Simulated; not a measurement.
# Amorphous C: valence band and core levels, part 3 of 7

Wanted: XPS lines and valence band of amorphous C, from a random start taken through short hot and cool dynamics.

DFT, LDA, plane-wave PAW, scalar-relativistic; PAW set soft_1.

So far. Step 3 (Dynamics at 3500 K): Beyond half the shortest lattice vector, 3.4 Å, g(r) counts periodic images.

## 4. Dynamics at 1925 K

A short run with the thermostat set to 1925 K, starting from rest and too brief to equilibrate, lets it settle further; the cutoff and mesh are cut down, since only a plausible structure is wanted.

File input.yaml:

```yaml
crystal:
  lattice:
    - [6.8554839657, 0.0, 0.0]
    - [0.0, 6.8554839657, 0.0]
    - [0.0, 0.0, 6.8554839657]
  atoms:
    - { symbol: C, position: [-0.1007166563, 0.2683355171, 0.8304900636] }
    - { symbol: C, position: [0.4979170422, 0.3045070763, 0.5817359667] }
    - { symbol: C, position: [0.5327368095, 0.5052989986, 0.5288904413] }
    - { symbol: C, position: [-0.0250366205, 0.4341600886, 0.5210220841] }
    - { symbol: C, position: [0.461664487, 0.8270858185, 0.7150145637] }
    - { symbol: C, position: [0.8413394428, 0.359600234, 0.6661375112] }
    - { symbol: C, position: [0.6836613391, 0.4952481436, 0.0226293663] }
    - { symbol: C, position: [1.0063208567, 0.3184248229, 0.32007336] }
    - { symbol: C, position: [0.9753001284, 0.7881358363, 0.3626408619] }
    - { symbol: C, position: [0.7313919381, 0.0230995412, 0.4974958135] }
    - { symbol: C, position: [0.3097505143, 1.0323600307, 0.525480595] }
    - { symbol: C, position: [0.5813110734, 1.0697398363, 0.2498043525] }
    - { symbol: C, position: [0.9044128898, 1.2272953807, 0.1392751662] }
    - { symbol: C, position: [0.8629041743, 0.5785986956, 0.4143655854] }
    - { symbol: C, position: [0.2761794883, 0.9056879861, 0.1449423522] }
    - { symbol: C, position: [0.4032044165, 0.7772560497, 0.0538505019] }
    - { symbol: C, position: [0.4865172339, 1.2247006702, 0.1358603471] }
    - { symbol: C, position: [0.8348407341, 0.3416128933, 1.0015664751] }
    - { symbol: C, position: [0.4835335099, 0.8571244599, 0.9006403218] }
    - { symbol: C, position: [0.2892362155, 0.1733141381, 0.1027081974] }
    - { symbol: C, position: [0.2570594212, 1.1674384594, -0.1531961311] }
    - { symbol: C, position: [0.3508735591, 0.6344052201, 0.6196585547] }
    - { symbol: C, position: [1.1599242855, 0.7567963782, 0.2343505509] }
    - { symbol: C, position: [0.6729702015, 0.612115865, 0.4589484632] }
    - { symbol: C, position: [0.3859189007, 0.5659001146, 0.085867779] }
    - { symbol: C, position: [0.9826443703, 0.6923738561, 0.7390153244] }
    - { symbol: C, position: [0.979106832, 0.8818191254, 0.8334589658] }
    - { symbol: C, position: [0.5105884896, 0.4294319674, 0.0645406591] }
    - { symbol: C, position: [0.3782671404, 1.1568665554, 0.714962416] }
    - { symbol: C, position: [0.8348462795, 1.0300139722, 1.0988980025] }
    - { symbol: C, position: [0.7921323394, 0.5796894617, 0.7895593195] }
    - { symbol: C, position: [0.4655617877, 0.9544734315, 0.3864614259] }
    - { symbol: C, position: [0.1520070938, 0.5777185966, 0.6243568233] }
    - { symbol: C, position: [1.1556722523, 0.3844491921, 0.2069013571] }
    - { symbol: C, position: [-0.080905294, 0.9351220789, 0.4706805961] }
    - { symbol: C, position: [0.0463252652, 1.0872720862, 0.7665026825] }
    - { symbol: C, position: [0.2459025712, 0.5554704551, 0.2148155137] }
    - { symbol: C, position: [0.7367297883, 0.6688363233, 0.9365282018] }
    - { symbol: C, position: [0.0945195924, 1.0642996537, 0.5651419944] }
    - { symbol: C, position: [0.8251424305, 0.8728702843, 0.9524945801] }
    - { symbol: C, position: [0.5759209533, 0.8613470218, 0.5453795997] }
    - { symbol: C, position: [0.6651727577, 1.2336627924, 0.5766282191] }
kpoints:
  mp_grid: { grid: [1, 1, 1] }
scf:
  occupations: { method: fermi_dirac, width: 0.1 }
  n_extra_bands: 27
hamiltonian:
  xc: lda
  pseudopotentials: { kind: paw, paw: { folder: soft_1 }, xc_functional: pbe }
output:
  forces: true
basis:
  ecutwfc: 320
md:
  timestep: 1.5
  n_steps: 396
  ensemble: nvt_langevin
  temperature: 1925
  seed: 2
```

Command:

```bash
$ dft run input.yaml --threads 8 --pin off --max-ram 23552MiB --backend cpu --events-out ev --progress --plain --runs-dir out
```

Numbers of over 12 decimals in the logs are rounded to 6 here.

Log:

```text
[...]
Crystal: 42 atoms, lattice volume = 322.192 Å³
Basis set: ecut = 320 eV, 4139 PW (Γ)
Bands: 111, of which v1, the nominal top of the filled ones, is band 84 counted from 1 (83 counted from 0)
Symmetry: 1 space group operations
k-points: 1
[...]
SCF iter   1: F=—  HF=-10169.301189 eV  |F-HF|=—  |Δ(HF+E_count)|=         —  Δρ=1.39e-1  dr2=5.83e1  ethr=3.10e-3  ⟨swp⟩=5.0  Hψ=457  notcnv=0  defer=10
[...]
SCF iter   9: F=-10146.836641 eV  HF=-10146.836641 eV  |F-HF|=5.08e-9  |Δ(HF+E_count)|=   2.96e-9  Δρ=2.06e-6  dr2=1.76e-8  ethr=2.50e-11  ⟨swp⟩=4.0  Hψ=347  notcnv=0
SCF 1 converged in 9 iterations: F = -10146.836641 eV  dr2 = 1.76e-8
[...]
md step     0: t =     0.00 fs  T =     0.0 K  F+E_penalty+E_count = -10146.83664091 eV  E_kin = 0.000000 eV  (9 SCF iters)
[...]
SCF iter   6: F=-10148.238737 eV  HF=-10148.238737 eV  |F-HF|=5.13e-9  |Δ(HF+E_count)|=   1.01e-8  Δρ=1.84e-6  dr2=1.76e-8  ethr=2.50e-11  ⟨swp⟩=4.0  Hψ=347  notcnv=0
SCF 2 converged in 6 iterations: F = -10148.238737 eV  dr2 = 1.76e-8
[...]
md step     1: t =     1.50 fs  T =   317.5 K  F+E_penalty+E_count = -10148.23873737 eV  E_kin = 1.723550 eV  (6 SCF iters)
[...]
SCF iter   7: F=-10151.499499 eV  HF=-10151.499499 eV  |F-HF|=4.00e-9  |Δ(HF+E_count)|=   3.18e-9  Δρ=1.52e-6  dr2=9.81e-9  ethr=2.50e-11  ⟨swp⟩=4.0  Hψ=342  notcnv=0
SCF 3 converged in 7 iterations: F = -10151.499499 eV  dr2 = 9.81e-9
[...]
md step     2: t =     3.00 fs  T =   924.9 K  F+E_penalty+E_count = -10151.49949876 eV  E_kin = 5.020998 eV  (7 SCF iters)
[... from here on, the SCF cycles and remarks between the steps are left out ...]
md step     3: t =     4.50 fs  T =  1558.8 K  F+E_penalty+E_count = -10154.88554740 eV  E_kin = 8.462474 eV  (7 SCF iters)
md step     4: t =     6.00 fs  T =  2012.1 K  F+E_penalty+E_count = -10157.30123086 eV  E_kin = 10.923340 eV  (8 SCF iters)
md step     5: t =     7.50 fs  T =  2195.6 K  F+E_penalty+E_count = -10158.45066760 eV  E_kin = 11.919979 eV  (7 SCF iters)
md step     6: t =     9.00 fs  T =  2238.4 K  F+E_penalty+E_count = -10158.53490073 eV  E_kin = 12.151838 eV  (7 SCF iters)
md step     7: t =    10.50 fs  T =  2160.1 K  F+E_penalty+E_count = -10158.05052188 eV  E_kin = 11.726776 eV  (7 SCF iters)
md step     8: t =    12.00 fs  T =  2060.5 K  F+E_penalty+E_count = -10157.51177697 eV  E_kin = 11.186290 eV  (7 SCF iters)
md step     9: t =    13.50 fs  T =  2056.5 K  F+E_penalty+E_count = -10157.26109425 eV  E_kin = 11.164313 eV  (7 SCF iters)
md step    10: t =    15.00 fs  T =  2150.9 K  F+E_penalty+E_count = -10157.57488647 eV  E_kin = 11.677219 eV  (9 SCF iters)
md step    11: t =    16.50 fs  T =  2397.4 K  F+E_penalty+E_count = -10158.52144266 eV  E_kin = 13.015315 eV  (7 SCF iters)
md step    12: t =    18.00 fs  T =  2543.2 K  F+E_penalty+E_count = -10159.62207185 eV  E_kin = 13.806945 eV  (6 SCF iters)
md step    13: t =    19.50 fs  T =  2668.8 K  F+E_penalty+E_count = -10160.11367193 eV  E_kin = 14.488449 eV  (6 SCF iters)
md step    14: t =    21.00 fs  T =  2493.2 K  F+E_penalty+E_count = -10159.48608557 eV  E_kin = 13.535231 eV  (6 SCF iters)
md step    15: t =    22.50 fs  T =  2194.1 K  F+E_penalty+E_count = -10158.05612797 eV  E_kin = 11.911809 eV  (6 SCF iters)
md step    16: t =    24.00 fs  T =  1967.4 K  F+E_penalty+E_count = -10156.65530313 eV  E_kin = 10.680949 eV  (6 SCF iters)
md step    17: t =    25.50 fs  T =  1927.1 K  F+E_penalty+E_count = -10156.19727268 eV  E_kin = 10.461984 eV  (6 SCF iters)
md step    18: t =    27.00 fs  T =  2020.2 K  F+E_penalty+E_count = -10156.99149144 eV  E_kin = 10.967593 eV  (6 SCF iters)
md step    19: t =    28.50 fs  T =  2312.7 K  F+E_penalty+E_count = -10158.40637068 eV  E_kin = 12.555497 eV  (6 SCF iters)
md step    20: t =    30.00 fs  T =  2342.3 K  F+E_penalty+E_count = -10159.37569752 eV  E_kin = 12.716230 eV  (7 SCF iters)
md step    21: t =    31.50 fs  T =  2372.6 K  F+E_penalty+E_count = -10159.41391311 eV  E_kin = 12.880388 eV  (6 SCF iters)
md step    22: t =    33.00 fs  T =  2275.4 K  F+E_penalty+E_count = -10158.62323617 eV  E_kin = 12.353104 eV  (6 SCF iters)
md step    23: t =    34.50 fs  T =  2023.2 K  F+E_penalty+E_count = -10157.56051879 eV  E_kin = 10.983817 eV  (6 SCF iters)
md step    24: t =    36.00 fs  T =  1899.2 K  F+E_penalty+E_count = -10157.00349380 eV  E_kin = 10.310428 eV  (6 SCF iters)
md step    25: t =    37.50 fs  T =  2080.1 K  F+E_penalty+E_count = -10157.25634156 eV  E_kin = 11.292831 eV  (7 SCF iters)
md step    26: t =    39.00 fs  T =  2144.7 K  F+E_penalty+E_count = -10157.88178750 eV  E_kin = 11.643221 eV  (8 SCF iters)
md step    27: t =    40.50 fs  T =  2242.5 K  F+E_penalty+E_count = -10158.35496297 eV  E_kin = 12.174248 eV  (7 SCF iters)
md step    28: t =    42.00 fs  T =  2190.4 K  F+E_penalty+E_count = -10158.43626792 eV  E_kin = 11.891572 eV  (7 SCF iters)
md step    29: t =    43.50 fs  T =  2178.8 K  F+E_penalty+E_count = -10158.22355563 eV  E_kin = 11.828503 eV  (10 SCF iters)
md step    30: t =    45.00 fs  T =  2062.3 K  F+E_penalty+E_count = -10157.82560760 eV  E_kin = 11.196158 eV  (12 SCF iters)
md step    31: t =    46.50 fs  T =  1892.7 K  F+E_penalty+E_count = -10157.47183561 eV  E_kin = 10.275466 eV  (9 SCF iters)
md step    32: t =    48.00 fs  T =  1901.6 K  F+E_penalty+E_count = -10157.21816687 eV  E_kin = 10.323872 eV  (9 SCF iters)
md step    33: t =    49.50 fs  T =  1862.0 K  F+E_penalty+E_count = -10156.98741294 eV  E_kin = 10.108599 eV  (7 SCF iters)
md step    34: t =    51.00 fs  T =  1826.1 K  F+E_penalty+E_count = -10156.82417081 eV  E_kin = 9.913842 eV  (6 SCF iters)
md step    35: t =    52.50 fs  T =  1797.0 K  F+E_penalty+E_count = -10156.80361604 eV  E_kin = 9.755774 eV  (6 SCF iters)
md step    36: t =    54.00 fs  T =  1785.0 K  F+E_penalty+E_count = -10156.96819392 eV  E_kin = 9.690409 eV  (6 SCF iters)
md step    37: t =    55.50 fs  T =  1850.8 K  F+E_penalty+E_count = -10157.28924959 eV  E_kin = 10.047843 eV  (6 SCF iters)
md step    38: t =    57.00 fs  T =  1956.2 K  F+E_penalty+E_count = -10157.52827954 eV  E_kin = 10.620194 eV  (6 SCF iters)
md step    39: t =    58.50 fs  T =  1962.1 K  F+E_penalty+E_count = -10157.58970206 eV  E_kin = 10.652204 eV  (6 SCF iters)
[...]
md step    62: t =    93.00 fs  T =  2242.9 K  F+E_penalty+E_count = -10160.03243459 eV  E_kin = 12.176557 eV  (6 SCF iters)
md step    63: t =    94.50 fs  T =  2181.3 K  F+E_penalty+E_count = -10159.52889249 eV  E_kin = 11.842011 eV  (6 SCF iters)
md step    64: t =    96.00 fs  T =  2128.1 K  F+E_penalty+E_count = -10158.73669050 eV  E_kin = 11.553274 eV  (6 SCF iters)
md step    65: t =    97.50 fs  T =  1936.7 K  F+E_penalty+E_count = -10157.83978232 eV  E_kin = 10.514438 eV  (6 SCF iters)
md step    66: t =    99.00 fs  T =  1799.9 K  F+E_penalty+E_count = -10156.96238927 eV  E_kin = 9.771772 eV  (6 SCF iters)
md step    67: t =   100.50 fs  T =  1728.4 K  F+E_penalty+E_count = -10156.41488862 eV  E_kin = 9.383502 eV  (6 SCF iters)
md step    68: t =   102.00 fs  T =  1738.3 K  F+E_penalty+E_count = -10156.54458855 eV  E_kin = 9.437255 eV  (6 SCF iters)
md step    69: t =   103.50 fs  T =  1930.7 K  F+E_penalty+E_count = -10157.41952763 eV  E_kin = 10.481774 eV  (6 SCF iters)
md step    70: t =   105.00 fs  T =  2182.8 K  F+E_penalty+E_count = -10158.63815350 eV  E_kin = 11.850434 eV  (8 SCF iters)
md step    71: t =   106.50 fs  T =  2268.7 K  F+E_penalty+E_count = -10159.57357374 eV  E_kin = 12.316685 eV  (7 SCF iters)
md step    72: t =   108.00 fs  T =  2387.9 K  F+E_penalty+E_count = -10159.90183161 eV  E_kin = 12.963605 eV  (6 SCF iters)
SCF iter   1: F=—  HF=-10159.523562 eV  |F-HF|=—  |Δ(HF+E_count)|=         —  Δρ=1.85e-3  dr2=9.27e-3  ethr=6.58e-5  ⟨swp⟩=4.0  Hψ=324  notcnv=0  defer=9
[...]
SCF iter   6: F=-10159.520461 eV  HF=-10159.520461 eV  |F-HF|=4.65e-9  |Δ(HF+E_count)|=   2.79e-8  Δρ=1.70e-6  dr2=1.10e-8  ethr=2.50e-11  ⟨swp⟩=4.0  Hψ=350  notcnv=0
SCF 74 converged in 6 iterations: F = -10159.520461 eV  dr2 = 1.10e-8
md step    73: t =   109.50 fs  T =  2285.6 K  F+E_penalty+E_count = -10159.52046068 eV  E_kin = 12.408115 eV  (6 SCF iters)
SCF iter   1: F=—  HF=-10158.681642 eV  |F-HF|=—  |Δ(HF+E_count)|=         —  Δρ=2.30e-3  dr2=1.44e-2  ethr=5.52e-5  ⟨swp⟩=5.0  Hψ=334  notcnv=0  defer=9
[...]
SCF iter   2: F=—  HF=-10158.677801 eV  |F-HF|=—  |Δ(HF+E_count)|=   3.84e-3  Δρ=9.85e-4  dr2=2.53e-3  ethr=8.56e-6  ⟨swp⟩=2.0  Hψ=2
```

Elapsed: 2.5 min, on 8 threads of Arm Neoverse V1, shared host; peak memory 0.39 GiB; 15 min of CPU time.

The trajectory, sampled:

```csv
time (fs),T (K),potential (meV/atom)
0.0,0,0.0
39.0,2145,-263.0
79.5,1943,-309.6
118.5,2582,-314.5
159.0,2156,-305.5
198.0,2032,-274.7
237.0,1724,-264.0
277.5,1983,-320.8
316.5,1703,-352.4
357.0,1938,-362.3
396.0,1553,-307.1
435.0,2295,-309.7
475.5,1881,-338.8
514.5,2147,-304.2
555.0,2005,-236.1
594.0,2279,-291.6
```

Mean square displacement at the end: C 0.25 Å².

From the last frames. Pair distribution g(r), C–C against r; read off at these points:

```csv
r (Å),"pair distribution g(r), C–C"
0.03,0
0.21,0
0.33,0
0.51,0
0.69,0
0.87,0
0.99,0
1.17,0
1.35,1.90
1.53,2.33
1.65,1.54
1.83,0.181
2.01,0
2.13,0.240
2.31,0.863
2.49,1.47
2.67,1.88
2.79,0.841
2.97,1.09
3.03,1.17
3.15,0.843
3.27,0.782
3.45,0.937
3.57,1.29
3.63,1.11
3.81,0.873
3.93,1.14
3.99,1.20
4.11,0.951
4.29,1.07
4.47,0.913
4.59,1.14
4.77,0.890
```

Beyond half the shortest lattice vector, 3.4 Å, g(r) counts periodic images.

Numbers from this step:

```
free energy             : -10159.0853 eV
energy at zero smearing : -10158.9979 eV
smearing term TS        : 0.1749 eV
Fermi energy            : 8.834 eV
gap by band count       : 0.3428 eV
```

[end of part 3 of 7]

[Logs are printed without paths, hosts, clocks, repeated set-up lines and the standing remarks that a program may print on its own settings, such as how far it seeks lower states.]

[Hosts, paths, dates, database ids (printed as entryN), source tags and the programs' standing remarks are cut or masked in the printed files.]

[Maps of the electrostatic potential energy from the program leave out the sawtooth potential of an applied field or a dipole correction, so their vacuum need not be flat; work functions include it.]
